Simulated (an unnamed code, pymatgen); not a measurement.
## Powder pattern of Na2MgSiS4

```cif
data_sample
_cell_length_a 7.26060
_cell_length_b 7.26060
_cell_length_c 6.28624
_cell_angle_alpha 90.0000
_cell_angle_beta 90.0000
_cell_angle_gamma 90.0000
_space_group_name_H-M_alt 'I-42m'
_space_group_IT_number 121
loop_
_space_group_symop_operation_xyz
  'x,y,z'
  'y,-x,-z'
  '-x,-y,z'
  '-y,x,-z'
  'x,-y,-z'
  'y,x,z'
  '-x,y,-z'
  '-y,-x,z'
  'x+1/2,y+1/2,z+1/2'
  'y+1/2,-x+1/2,-z+1/2'
  '-x+1/2,-y+1/2,z+1/2'
  '-y+1/2,x+1/2,-z+1/2'
  'x+1/2,-y+1/2,-z+1/2'
  'y+1/2,x+1/2,z+1/2'
  '-x+1/2,y+1/2,-z+1/2'
  '-y+1/2,-x+1/2,z+1/2'
loop_
_atom_site_label
_atom_site_type_symbol
_atom_site_fract_x
_atom_site_fract_y
_atom_site_fract_z
_atom_site_occupancy
  S1 S 0.16593 0.16593 0.21037 1
  Si1 Si 0.000000 0.000000 0.000000 1
  Mg1 Mg 0.000000 0.000000 0.500000 1
  Na1 Na 0.500000 0.000000 0.000000 1
```

A made-up structure: cell and coordinates come from a PBE relaxation of a made-up starting structure.

Q: Which lines appear with Cu Kα1 X-rays, λ = 1.54056 Å between 0° and 55°, and how strong are they (lines of intensity 2 or more; no thermal factor)?

| 2θ (°) | d (Å) | I | hkl |
| --- | --- | --- | --- |
| 17.258 | 5.1340 | 22.0 | 110 |
| 18.655 | 4.7525 | 8.9 | 101 |
| 24.500 | 3.6303 | 6.4 | 200 |
| 30.972 | 2.8849 | 100.0 | 211 |
| 33.399 | 2.6807 | 12.0 | 112 |
| 34.923 | 2.5670 | 34.4 | 220 |
| 37.829 | 2.3762 | 76.2 | 202 |
| 39.204 | 2.2960 | 9.7 | 310 |
| 39.881 | 2.2586 | 2.2 | 301 |
| 44.990 | 2.0132 | 3.0 | 103 |
| 45.589 | 1.9882 | 13.5 | 222 |
| 49.097 | 1.8540 | 10.4 | 312 |
| 51.889 | 1.7606 | 12.4 | 213 |
| 53.501 | 1.7113 | 9.1 | 330 |
| 54.035 | 1.6957 | 16.5 | 411 |

The strongest lines are 211 at 30.97°, 202 at 37.83° and 220 at 34.92°. These are simulated lines (pymatgen; kinematic powder X-ray diffraction, neutral independent atoms without anomalous dispersion, Lorentz-polarisation factor of an unpolarised beam without monochromator).

Intensity goes as |F|² × multiplicity × Lorentz-polarisation factor, with F = Σ f exp(−B s²) × Σ exp 2πi(hx + ky + lz) over the elements, s = sin θ/λ (f in electrons):

| hkl | s (Å⁻¹) | S: f·T × phase sum | Si: f·T × phase sum | Mg: f·T × phase sum | Na: f·T × phase sum | abs F | m | LP | I |
| --- | --- | --- | --- | --- | --- | --- | --- | --- | --- |
| 211 | 0.173 | 11.87 × (-0.49-5.83i) | 10.23 × (2.00) | 9.13 × (-2.00) | 8.71 × (0.00) | 69.3 | 16 | 25.3 | 100.0 |
| 220 | 0.195 | 11.26 × (1.94) | 9.78 × (2.00) | 8.81 × (2.00) | 8.40 × (4.00) | 92.6 | 4 | 19.5 | 34.4 |
| 222 | 0.251 | 9.90 × (-1.70-2.90i) | 8.82 × (2.00) | 8.04 × (2.00) | 7.58 × (4.00) | 55.2 | 8 | 10.8 | 13.5 |

For 211, |F| is 41 % of what all atoms in phase would give; for 222 it is 39 %.

Q: Which lines appear with neutrons of λ = 1 Å between 0° and 30°, and how strong are they (lines of intensity 1 or more; no thermal factor)?

| 2θ (°) | d (Å) | I | hkl |
| --- | --- | --- | --- |
| 11.178 | 5.1340 | 12.9 | 110 |
| 15.833 | 3.6303 | 30.6 | 200 |
| 18.307 | 3.1431 | 4.2 | 002 |
| 19.961 | 2.8849 | 45.1 | 211 |
| 21.500 | 2.6807 | 4.5 | 112 |
| 22.464 | 2.5670 | 47.1 | 220 |
| 24.294 | 2.3762 | 100.0 | 202 |
| 25.156 | 2.2960 | 2.4 | 310 |
| 25.580 | 2.2586 | 3.1 | 301 |
| 28.760 | 2.0132 | 4.0 | 103 |
| 29.131 | 1.9882 | 33.5 | 222 |

The strongest lines are 202 at 24.29°, 220 at 22.46° and 211 at 19.96°. Calculated with pymatgen: kinematic powder neutron diffraction, constant wavelength, bound coherent scattering lengths of natural elements, Lorentz factor 1/(sin² θ cos θ), nuclear scattering alone.

Scattering powers: S Z = 16, b = 2.847 fm, Si Z = 14, b = 4.1491 fm, Mg Z = 12, b = 5.375 fm and Na Z = 11, b = 3.63 fm.

Run times and hardware (Na2MgSiS4), all on 4 threads of Arm Neoverse V1, shared host:

| program | run | level | atoms | k-mesh | cutoff | wall time |
| --- | --- | --- | --- | --- | --- | --- |
| pymatgen | X-ray powder pattern | – | – | – | – | 1.5 s |
| pymatgen | neutron powder pattern | – | – | – | – | 1.4 s |
| unnamed code | cell relaxation | PBE | 8 | 6×6×6 | 420 eV | 18 s |

[Logs are printed without paths, hosts, clocks, repeated set-up lines and the standing remarks that a program may print on its own settings, such as how far it seeks lower states.]

[A formula made up here can match a known compound.]
